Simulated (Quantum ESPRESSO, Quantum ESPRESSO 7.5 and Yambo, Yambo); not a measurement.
# PbF2 (1T monolayer): a self-consistent loop beyond G0W0, cycle by cycle

How far does self-consistency move the gap of PbF2 (1T monolayer)?

Program: Quantum ESPRESSO 7.5 and Yambo 5.3.0. Level of theory: PBE and many-body steps on it, plane waves. Results are calculated unless marked as measured.

**1. Set-up**

The cell holds 3 atoms: 1 Pb and 2 F. Its edges and angles: a = 3.702 Å, b = 3.702 Å, c = 14.000 Å, α = 90.0°, β = 90.0°, γ = 120.0°. Vacuum lies along c.

The structure was relaxed with PBE. The runs that relaxed it are not among those shown. Spin-orbit coupling is left out unless a step names it.

**2. Empty states on the mesh, 6×6×1 mesh, 65 bands**

This step: Quantum ESPRESSO 7.5; DFT, PBE, plane waves, norm-conserving pseudopotentials.

The sums over transitions need many empty states on a uniform mesh; this step solves for them.

File pw.in:

```
&control
  calculation = 'nscf'
  prefix = 'x'
  outdir = 'o'
  pseudo_dir = 'pseudo'
/
&system
  ibrav = 0
  nat = 3
  ntyp = 2
  ecutwfc = 76.0
  nbnd = 65
  force_symmorphic = .true.
/
&electrons
  conv_thr = 1e-9
  electron_maxstep = 80
  diago_full_acc = .true.
  diago_thr_init = 5e-6
/
ATOMIC_SPECIES
  Pb 207.2 Pb.upf
  F 18.998 F.upf
CELL_PARAMETERS angstrom
  3.7022649033 0.0000000002 0.0000000000
  -1.8511324518 3.2062554577 0.0000000000
  0.0000000000 0.0000000000 14.0000000000
ATOMIC_POSITIONS crystal
  Pb 0.0000000000 0.0000000000 0.5000000000
  F 0.3333333333 0.6666666667 0.5862278825
  F 0.6666666667 0.3333333333 0.4137721175
K_POINTS automatic
  6 6 1 0 0 0
```

On the command line:

```sh
OMP_NUM_THREADS=1 mpirun -n 4 pw.x -nk 4 -in pw.in > pw.out
```

What it wrote:

```text
Program PWSCF v.7.5 starts

     This program is part of the open-source Quantum ESPRESSO suite
     for quantum simulation of materials; please cite
         "P. Giannozzi et al., J. Phys.:Condens. Matter 21 395502 (2009);
         "P. Giannozzi et al., J. Phys.:Condens. Matter 29 465901 (2017);
         "P. Giannozzi et al., J. Chem. Phys. 152 154105 (2020);
     in publications or presentations arising from this work. More details at

     Atomic positions and unit cell read from directory:
     o/x.save/

     Message from routine setup:
[...]
24.3614

          k =-0.0000 0.3849 0.0000 ( 12531 PWs)   bands (ev):

[...]
19.8748  20.0850  20.1645  20.6632  21.0730  21.7727  22.2601  23.0527
    23.1923  23.6684  24.2047  24.3850  24.9328  25.0262  25.2900  25.4141
    25.5194

          k = 0.0000-0.5774 0.0000 ( 12578 PWs)   bands (ev):

     [... further k-points ...]

     highest occupied, lowest unoccupied level (ev):    -2.9702    0.5303

     XML data file, pseudopotentials, collected wavefunctions

=------------------------------------------------------------------------------=
   JOB DONE.
=------------------------------------------------------------------------------=
```

Elapsed: 11 s, on 4 MPI ranks of Arm Neoverse V2, shared host; peak memory 0.6 GiB.

Numbers from this step:

```yaml
gap: 3.500 eV
k_of_the_valence_top: 0.3333, 0.3333, 0
k_of_the_conduction_bottom: 0, 0, 0
least_direct_gap: 4.398 eV
k_points_computed: 7
lowest_point_of_the_top_converged_band_above_the_valence_top: 26.35 eV
```

On this mesh the gap is 3.500 eV.

The density comes from a self-consistent run that is not shown.

**3. Conversion and set-up**

This step: Yambo 5.3.0; conversion and set-up on PBE, plane waves, norm-conserving pseudopotentials.

The states are converted to the many-body program's format and the q mesh is built.

On the command line:

```sh
(cd o/x.save; p2y > p2y.log; mv SAVE ../..); yambo > setup.log
```

What it wrote:

```text
 Yambo, version 5.3.0

 [02] CORE Variables Setup
 =========================

  [02.01] Unit cells
  ==================

  Cell kind             :  HCP
  Atoms in the cell     :  Pb  F
  number of Pb atoms    :  1
  number of F  atoms    :  2

  List of atomic masses
  Mass of Pb    :  207.2000
  Mass of F     :  18.99800

  List of atomic coordinates    : [cc]
  Pb1       :   0.00000   0.00000  13.22808  order 1
  F1       : -0.53879E-09   4.0393       15.509      order 2
  F2       :   3.49813   2.01965  10.94682  order 3

[...]
BZ  Q-points                                      :   36

 K/Q-points units:
 rlu = crystal or reduced units; cc = cartesian coordinates; iku = interal k-units

 Q [1]          [rlu]:  0.000000  0.000000  0.000000
 Q [2]          [rlu]:  0.81382E-18  0.16667       0.0000
 Q [3]          [rlu]:  0.16276E-17  0.33333       0.0000
 Q [4]          [rlu]: -0.24415E-17 -0.50000       0.0000
 Q [5]          [rlu]:  0.166667  0.166667  0.000000
 Q [6]          [rlu]:  0.166667  0.333333  0.000000
 Q [7]          [rlu]:  0.333333  0.333333  0.000000

  [03.01] X indexes
  =================

   [03.01.01] Sigma indexes
   ========================

 [06] Game Over & Game summary
```

**4. G0W0**

G0W0 replaces the xc potential by the self-energy, built once from these orbitals. Only a window of levels is corrected, while the sums run over the empty bands that the input names.

This step: G0W0 on PBE, plane waves, norm-conserving pseudopotentials.

File gw1.in:

```
HF_and_locXC
gw0
dyson
ppa
em1d
rim_cut
rim_w
RandQpts= 3000000
RandGvec= 100 RL
CUTGeo= "slab z"
RandGvecW= 9 RL
EXXRLvcs= 76 Ry
VXCRLvcs= 304 Ry
Chimod= "HARTREE"
% BndsRnXp
 1 | 65 |
%
NGsBlkXp= 5.5 Ry
% LongDrXp
 1 | 1 | 0 |
%
% GbndRnge
 1 | 65 |
%
DysSolver= "n"
ExtendOut
PPAPntXp= 27.21138 eV
% QPkrange
 1 | 7 | 12 | 23 |
%
```

On the command line:

```sh
OMP_NUM_THREADS=1 mpirun -n 4 yambo -F gw1.in -J gw1 -C gw1 > gw1.log
```

What it wrote:

```text
 Yambo, version 5.3.0

 [02] CORE Variables Setup
 =========================

  [... cell, symmetries and grids as in the set-up ...]

  [02.05] Energies & Occupations
  ==============================

  [X] === General ===
  [X] Electronic Temperature                        :  0.000000  0.000000 [eV K]
  [X] Bosonic    Temperature                        :  0.000000  0.000000 [eV K]
  [X] Finite Temperature mode                       : no
  [X] El. density                                   :  0.21663E+24 [cm-3]
  [X] Fermi Level                                   : -2.970215 [eV]

  [X] === Gaps and Widths ===
  [X] Conduction Band Min                           :  3.500473 [eV]
  [X] Valence Band Max                              :  0.000000 [eV]
  [X] Filled Bands                                  :  18
  [X] Empty Bands                                   :   19   65
  [X] Direct Gap                                    :  4.397945 [eV]
  [X] Direct Gap localized at k                     :   4
  [X] Indirect Gap                                  :  3.500473 [eV]
  [X] Indirect Gap between kpts                     :   7   1
  [X] Last valence band width                       :  1.300496 [eV]
  [X] 1st conduction band width                     :  2.053853 [eV]

 [03] Transferred momenta grid and indexing
 ==========================================

 IBZ Q-points                                      :   7
 BZ  Q-points                                      :   36

 K/Q-points units:
 rlu = crystal or reduced units; cc = cartesian coordinates; iku = interal k-units

 Q [1]          [rlu]:  0.000000  0.000000  0.000000
 Q [2]          [rlu]:  0.81382E-18  0.16667       0.0000
 Q [3]          [rlu]:  0.16276E-17  0.33333       0.0000
 Q [4]          [rlu]: -0.24415E-17 -0.50000       0.0000
 Q [5]          [rlu]:  0.166667  0.166667  0.000000
 Q [6]          [rlu]:  0.166667  0.333333  0.000000
 Q [7]          [rlu]:  0.333333  0.333333  0.000000

 [04] Coloumb potential Random Integration (RIM)
 ===============================================

 Performing RIM of v_slab

  [04.01] RIM initialization
  ==========================

  * Diagonal components only detected *

  8 x (sBL volume)        :  0.049152 [a.u.]
  sBZ random points       :  3000000
  Points outside the sBZ  :  24000829
  RL volume               :  0.221182 [a.u.]
  Integrated volume       :  0.221174 [a.u.]

  [04.02] RIM integrals
  =====================

  Gamma point sphere radius             :  0.040582 [a.u.]
  Points outside the sphere             :  2398884
  [Int_sBZ(q=0) 1/q^2]*(Vol_sBZ)^(-1/3) =:  7.470129
                                 should be <:  7.795600

  Summary of Coulomb integrals for non-metallic bands |Q|[au] RIM/Bare

  Q [1] 0.100000E-4 0.958249 * Q [2] 0.172835 0.989813
  Q [5] 0.299359 1.022312 * Q [3] 0.345670 1.022128
  Q [6] 0.457278 1.017295 * Q [4] 0.518505 1.014372
  Q [7] 0.598718 1.011315
  Non-periodic chartesian directions : none
  Optical renormalization            :  26.45617 [au]
  Polarizability dimension           : length

 [05] Coloumb potential CutOffslab
 =================================

 Cut directionsZ
 Slab Cutoff:Z
 Symmetry test passed : yes

 [06] Dipoles
 ============

  [06.01] Setup: observables and procedures
  =========================================

  [WARNING] [x,Vnl] slows the Dipoles computation. To neglect it rename the ns.kb_pp file

 [07] Dynamic Dielectric Matrix (PPA)
 ====================================

 [WR./gw1//ndb.pp]---------------------------------------------------------------
  Brillouin Zone Q/K grids (IBZ/BZ)                :    7   36    7   36
  RL vectors                                       :  15277 [WF]
  Coulomb cutoff potential                         : slab z
  Electronic Temperature                           :  0.000000 [K]
  Bosonic    Temperature                           :  0.000000 [K]
  PPA    diel. fun.  energies                      : Perdew, Burke & Ernzerhof(X)+Perdew, Burke & Ernzerhof(C)
[...]
<13|nlXC|13> = -29.08419 -0.55430E-18 <13|lXC|13> = -21.55564  0.000000
 <14|nlXC|14> = -29.08419 -0.72308E-17 <14|lXC|14> = -21.55565  0.000000
 <15|nlXC|15> = -29.56406  0.14041E-17 <15|lXC|15> = -22.17764 -0.56645E-15
 <16|nlXC|16> = -29.56407  0.36337E-17 <16|lXC|16> = -22.17763  0.18882E-15
 <17|nlXC|17> = -29.20406  0.52766E-17 <17|lXC|17> = -21.53880 -0.18882E-15
[...]
Corrections @ K [2] :  [eV]
[...]
Corrections @ K [3] :  [eV]
[...]
Corrections @ K [4] :  [eV]
[...]
Corrections @ K [5] :  [eV]
[...]
Corrections @ K [6] :  [eV]
[...]
Corrections @ K [7] :  [eV]
[...]
<21|nlXC|21> = -8.257055  0.75322E-19 <21|lXC|21> = -12.68760 -0.94408E-16
 <22|nlXC|22> = -1.784807  0.31892E-19 <22|lXC|22> = -4.830113  0.000000
 <23|nlXC|23> = -1.784764 -0.67918E-19 <23|lXC|23> = -4.830048  0.47204E-16

  [08.01] Hartree-Fock occupations report
  =======================================

  [Hartree-Fock] === General ===
  [Hartree-Fock] Electronic Temperature             :  0.000000  0.000000 [eV K]
  [Hartree-Fock] Bosonic    Temperature             :  0.000000  0.000000 [eV K]
  [Hartree-Fock] Finite Temperature mode            : no
  [Hartree-Fock] El. density                        :  0.21663E+24 [cm-3]
  [Hartree-Fock] Fermi Level                        : -2.970215 [eV]

  [Hartree-Fock] === Gaps and Widths ===
  [Hartree-Fock] Conduction Band Min                :  7.234576 [eV]
  [Hartree-Fock] Valence Band Max                   : -4.649525 [eV]
  [Hartree-Fock] Filled Bands                       :  18
  [Hartree-Fock] Empty Bands                        :   19   65
  [Hartree-Fock] Direct Gap                         :  12.75523 [eV]
  [Hartree-Fock] Direct Gap localized at k          :   4
  [Hartree-Fock] Indirect Gap                       :  11.88410 [eV]
  [Hartree-Fock] Indirect Gap between kpts          :   7   1
  [Hartree-Fock] Last valence band width            :  2.600355 [eV]
  [Hartree-Fock] 1st conduction band width          :  2.390855 [eV]

 [09] Dyson equation: Newton solver
 ==================================

  [09.01] RIM-W interpolation
  ===========================

  [WARNING] RIM-W works only for 2D semiconductors with slab cutoff
  Found compatible q grid: 2D
  q_min[ 1 ]:  0.16667      0.22277E-11   0.0000     [rlu]
   0.166667  0.083333  0.000000 [iku]
  q_min[ 2 ]:  0.27858E-11  0.16667       0.0000     [rlu]
  -0.76105E-11  0.16667       0.0000     [iku]
  G-vectors :   9
  G-vectors loaded:   61
  Number of interpolated frequencies:  2

  Evaluating coefficients q = 0
  Evaluating coefficients q = 0

  [09.02] RIM-W integrals
  =======================

  8 x (sBL volume)        :  0.049152 [a.u.]
  sBZ random points       :  3000000
  Points outside the sBZ  :  24000829
  RL volume               :  0.221182 [a.u.]
  Integrated volume       :  0.221174 [a.u.]

  [09.03] RIM integrals
  =====================

  Comparison between head Wc = W - v averages: < Wc > [au] RIM-W/RIM

   < -Wc [Q = 1] > 0.134248E-1 0.699344E-5 * < -Wc [Q = 2] > 0.003298 0.003164
   < -Wc [Q = 3] > 0.656397E-3 0.645307E-3 * < -Wc [Q = 4] > 0.223461E-3 0.221208E-3
   < -Wc [Q = 5] > 0.943081E-3 0.924649E-3 * < -Wc [Q = 6] > 0.316076E-3 0.312691E-3
   < -Wc [Q = 7] > 0.148369E-3 0.147348E-3

  Comparison between head Wc = W - v averages: < Wc > [au] RIM-W/RIM

   < -Wc [G = 1,G`=0] > 0.134248E-1 0.699344E-5 * < -Wc [G = 2,G`=0] >-0.001338 0.000000
   < -Wc [G = 3,G`=0] >-0.001337 0.000000 * < -Wc [G = 4,G`=0] > 0.699226E-4  0.00000
   < -Wc [G = 5,G`=0] > 0.698991E-4  0.00000 * < -Wc [G = 6,G`=0] > 0.348822E-5  0.00000
   < -Wc [G = 7,G`=0] > 0.351537E-5  0.00000 * < -Wc [G = 8,G`=0] >-0.894325E-5  0.00000
   < -Wc [G = 9,G`=0] >-0.894518E-5  0.00000

 [10] G0W0 (W PPA)
 =================

 [  GW  ] Bands range     :    1   65
 [GW/PPA] G damping       :  0.100000 [eV]

 QP @ state[ 1 ] K range:   1   7
 QP @ state[ 1 ] b range:  12  23

  Sc/G bands                                       :    1   65
  Sc/G damping                                     :  0.100000 ev
  Sc bands terminator                              : no
  Sx RL components                                 :  12589

  QP @ state[ 1 ] K range                          :   1   7
  QP @ state[ 1 ] b range                          :  12  23
  GF energies kind                                 : Perdew, Burke & Ernzerhof(X)+Perdew, Burke & Ernzerhof(C)
  GF WF`s kind                                     : Perdew, Burke & Ernzerhof(X)+Perdew, Burke & Ernzerhof(C)
  Xs energies kind                                 : Perdew, Burke & Ernzerhof(X)+Perdew, Burke & Ernzerhof(C)
  Xs WF`s kind                                     : Perdew, Burke & Ernzerhof(X)+Perdew, Burke & Ernzerhof(C)

 [14] Game Over & Game summary
```

Numbers from this step:

```yaml
g0w0_gap_on_the_mesh: 6.214 eV
starting_gap_on_the_mesh: 3.500 eV
k_of_the_valence_top: 0.3333, 0.3333, 0
k_of_the_conduction_bottom: 0, 0, 0
least_direct_g0w0_gap_on_the_computed_points: 7.376 eV
z_at_the_valence_top: 0.8021
z_at_the_conduction_bottom: 0.8745
```

The gap on the mesh goes from 3.50 eV to 6.21 eV, a correction of +2.71 eV.

**5. evGW0, cycle 1**

This step: evGW0 on PBE, plane waves, norm-conserving pseudopotentials.

gw2.in, as its differences from gw1.in of step 4:

```diff
@@ -30 +30,2 @@
 %
+GfnQPdb= "E < ./gw1/ndb.QP"
```

On the command line:

```sh
OMP_NUM_THREADS=1 mpirun -n 4 yambo -F gw2.in -J gw2,gw1_W -C gw2 > gw2.log
```

What it wrote:

```text
 Yambo, version 5.3.0

 [02] CORE Variables Setup
 =========================

  [... cell, symmetries and grids as in the set-up ...]

  [02.05] Energies & Occupations
  ==============================

  [X] === General ===
  [X] Electronic Temperature                        :  0.000000  0.000000 [eV K]
  [X] Bosonic    Temperature                        :  0.000000  0.000000 [eV K]
  [X] Finite Temperature mode                       : no
  [X] El. density                                   :  0.21663E+24 [cm-3]
  [X] Fermi Level                                   : -2.970215 [eV]

  [X] === Gaps and Widths ===
  [X] Conduction Band Min                           :  3.500473 [eV]
  [X] Valence Band Max                              :  0.000000 [eV]
  [X] Filled Bands                                  :  18
  [X] Empty Bands                                   :   19   65
  [X] Direct Gap                                    :  4.397945 [eV]
  [X] Direct Gap localized at k                     :   4
  [X] Indirect Gap                                  :  3.500473 [eV]
  [X] Indirect Gap between kpts                     :   7   1
  [X] Last valence band width                       :  1.300496 [eV]
  [X] 1st conduction band width                     :  2.053853 [eV]

 [03] Transferred momenta grid and indexing
 ==========================================

 IBZ Q-points                                      :   7
 BZ  Q-points                                      :   36

 K/Q-points units:
 rlu = crystal or reduced units; cc = cartesian coordinates; iku = interal k-units

 Q [1]          [rlu]:  0.000000  0.000000  0.000000
 Q [2]          [rlu]:  0.81382E-18  0.16667       0.0000
 Q [3]          [rlu]:  0.16276E-17  0.33333       0.0000
[...]
[G+QP] Indirect Gap                               :  6.214386 [eV]
  [G+QP] Indirect Gap between kpts                  :   7   1
  [G+QP] Last valence band width                    :  1.702951 [eV]
  [G+QP] 1st conduction band width                  :  2.515663 [eV]

  [coarse-grid] Minimum Bare Gap        [ev]:  3.500473
  [coarse-grid] Minimum Gap Correction  [ev]:  2.713913

  Eqp @ K [1]
  -150.1382  -86.7351  -86.7107  -86.7107  -23.3991  -23.0948  -16.5695  -16.5695
  -16.54681 -16.44125 -16.44125  -7.29163  -3.13629  -3.13466  -2.81879  -2.81944
   -2.83373  -1.70295   6.21439   8.49356   9.41387  11.92206  11.91912  11.00782
[...]
Eqp @ K [2]
[...]
Eqp @ K [3]
[...]
Eqp @ K [4]
[...]
Eqp @ K [5]
[...]
Eqp @ K [6]
[...]
Eqp @ K [7]
[...]
13.86411  13.86411  14.20407  14.66836  14.94866  14.94866  15.54125  15.54125
   16.90289  17.30208  17.49745  17.49745  18.17166  18.17166  18.94182  20.56995

 [08] Dipoles
 ============

  [08.01] Setup: observables and procedures
  =========================================

 [09] Dynamic Dielectric Matrix (PPA)
 ====================================

  Sc/G bands                                       :    1   65
  Sc/G damping                                     :  0.100000 ev
  Sc bands terminator                              : no
  Sx RL components                                 :  12589

  QP @ state[ 1 ] K range                          :   1   7
  QP @ state[ 1 ] b range                          :  12  23
  GF energies kind                                 : Perdew, Burke & Ernzerhof(X)+Perdew, Burke & Ernzerhof(C)+ E < ./gw1/ndb.QP + @E Fit
  GF WF`s kind                                     : Perdew, Burke & Ernzerhof(X)+Perdew, Burke & Ernzerhof(C)
  Xs energies kind                                 : Perdew, Burke & Ernzerhof(X)+Perdew, Burke & Ernzerhof(C)
  Xs WF`s kind                                     : Perdew, Burke & Ernzerhof(X)+Perdew, Burke & Ernzerhof(C)

 [16] Game Over & Game summary
```

This step gave:

```
quasiparticle gap on the mesh                         : 6.482 eV
gap of the density functional on the mesh             : 3.500 eV
k of the valence top                                  : 0.3333, 0.3333, 0
k of the conduction bottom                            : 0, 0, 0
least direct quasiparticle gap on the computed points : 7.672 eV
Z at the valence top                                  : 0.8096
Z at the conduction bottom                            : 0.8977
```

Against G0W0 in Yambo (6×6×1 mesh, 65 bands, screening to 74.8 eV, Godby-Needs plasmon pole), the gap moves by +0.268 eV.

The program's own table gives 6.760 eV, which is too large where the input levels are shifted: this version takes Σc at the unshifted level E₀, yet steps from the shifted one. The value above is the Newton step from E₀, E₀ + Z(Σc + Σx − Vxc), rebuilt from the printed columns.

**6. evGW0, cycle 2**

The corrected levels of the last cycle go back in.

gw3.in, as its differences from gw2.in of step 5:

```diff
@@ -30,2 +30,2 @@
 %
-GfnQPdb= "E < ./gw1/ndb.QP"
+GfnQPdb= "E < ./gw2_fix/ndb.QP"
```

On the command line:

```sh
OMP_NUM_THREADS=1 mpirun -n 4 yambo -F gw3.in -J gw3,gw1_W -C gw3 > gw3.log
```

What it wrote:

```text
 Yambo, version 5.3.0

 [02] CORE Variables Setup
 =========================

  [... cell, symmetries and grids as in the set-up ...]

  [02.05] Energies & Occupations
  ==============================

  [X] === General ===
  [X] Electronic Temperature                        :  0.000000  0.000000 [eV K]
  [X] Bosonic    Temperature                        :  0.000000  0.000000 [eV K]
  [X] Finite Temperature mode                       : no
  [X] El. density                                   :  0.21663E+24 [cm-3]
[...]
Sx RL components                                 :  12589

  QP @ state[ 1 ] K range                          :   1   7
  QP @ state[ 1 ] b range                          :  12  23
  GF energies kind                                 : Perdew, Burke & Ernzerhof(X)+Perdew, Burke & Ernzerhof(C)+ E < ./gw1/ndb.QP + @E Fit+ E < ./gw2_fix/
  GF WF`s kind                                     : Perdew, Burke & Ernzerhof(X)+Perdew, Burke & Ernzerhof(C)
  Xs energies kind                                 : Perdew, Burke & Ernzerhof(X)+Perdew, Burke & Ernzerhof(C)
  Xs WF`s kind                                     : Perdew, Burke & Ernzerhof(X)+Perdew, Burke & Ernzerhof(C)

 [16] Game Over & Game summary
```

Numbers from this step:

* quasiparticle gap on the mesh: 6.509 eV
* gap of the density functional on the mesh: 3.500 eV
* k of the valence top: 0.3333, 0.3333, 0
* k of the conduction bottom: 0, 0, 0
* least direct quasiparticle gap on the computed points: 7.701 eV

Against the cycle before, the gap moves by +0.027 eV.

The program's own table gives 6.809 eV, which is too large where the input levels are shifted: this version takes Σc at the unshifted level E₀, yet steps from the shifted one. The value above is the Newton step from E₀, E₀ + Z(Σc + Σx − Vxc), rebuilt from the printed columns.

(Continued in part 2 of 2.)

[Paths, hosts, dates, memory and timing lines, banners, echoed tables and standing remarks are left out of the program output.]

[Logs are printed without paths, hosts, clocks, repeated set-up lines and the standing remarks that a program may print on its own settings, such as how far it seeks lower states.]

[Runs of the session that timed out or met a known fault of the program may be left out.]

[Hosts, paths, dates, database ids (printed as entryN), source tags and the programs' standing remarks are cut or masked in the printed files.]
